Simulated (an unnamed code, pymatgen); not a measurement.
# From a powder pattern to the unit cell

The list is the powder pattern of one crystalline phase, taken with neutrons of λ = 1 Å (absorption by B left out). Its formula is Mn3BOs.

Calculated pattern (pymatgen): kinematic powder neutron diffraction, constant wavelength, bound coherent scattering lengths of natural elements, Lorentz factor 1/(sin² θ cos θ), nuclear scattering alone, no thermal factor. Listed are lines of intensity 0.1 or more between 1° and 90°, the first 20.

```
2θ (°)      I
15.331   21.2
21.747  100.0
26.716    3.9
30.945    1.5
34.707   17.6
38.141   69.3
44.330    1.6
47.177   12.8
49.898   43.3
52.514    3.4
55.041    0.7
57.493    7.4
59.880   64.8
64.491    0.4
66.730   11.8
68.932   39.7
71.101    2.2
73.243    1.4
75.361   10.1
77.459   22.9
```

Find the lattice, the cell and the symmetry.

Take 1/d² = (2 sin θ/λ)² for each line. The values are whole multiples N of one number, 0.071169 Å⁻², so the metric is cubic with N = h² + k² + l².

```
2θ (°)  1/d² (Å⁻²)   N       hkl  a = d√N (Å)
15.331     0.07117   1       100       3.7484
21.747     0.14234   2       110       3.7484
26.716     0.21351   3       111       3.7485
30.945     0.28468   4       200       3.7485
34.707     0.35585   5       210       3.7484
38.141     0.42701   6       211       3.7485
44.330     0.56935   8       220       3.7485
47.177     0.64053   9  221, 300       3.7485
49.898     0.71170  10       310       3.7484
52.514     0.78286  11       311       3.7485
55.041     0.85402  12       222       3.7485
57.493     0.92519  13       320       3.7485
59.880     0.99637  14       321       3.7485
64.491     1.13869  16       400       3.7485
66.730     1.20987  17  410, 322       3.7485
68.932     1.28105  18  411, 330       3.7485
71.101     1.35220  19       331       3.7485
73.243     1.42337  20       420       3.7485
75.361     1.49454  21       421       3.7485
77.459     1.56572  22       332       3.7485
```

Cell: a = 3.7485 Å; volume 52.7 Å³.

In the true structure no condition holds for general hkl: the lattice is primitive. The space group sets no further condition on zones or rows. Absences alone leave P23, Pm-3, P432, P-43m and Pm-3m; intensities must choose among them.

In the model, 1 formula unit of Mn3BOs fills the cell, 10.5 Å³ a site, density 11.53 g/cm³.

Structure used (Mn3BOs, Pm-3m (no. 221)):

```
site  atom    x    y    z
  1a    Os    0    0    0
  3c    Mn  1/2  1/2    0
  1b     B  1/2  1/2  1/2
```

A made-up structure: cell and coordinates come from a PBEsol relaxation of a made-up starting structure.

Run times and hardware (Mn3BOs), all on 4 threads of Arm Neoverse V2, shared host:

| program | run | level | atoms | k-mesh | cutoff | wall time |
| --- | --- | --- | --- | --- | --- | --- |
| pymatgen | neutron powder pattern | – | – | – | – | 1.3 s |
| unnamed code | cell relaxation | PBEsol, spin-polarised | 5 | 7×7×7 | 420 eV | 15 s |

[Logs are printed without paths, hosts, clocks, repeated set-up lines and the standing remarks that a program may print on its own settings, such as how far it seeks lower states.]

[A formula made up here can match a known compound.]
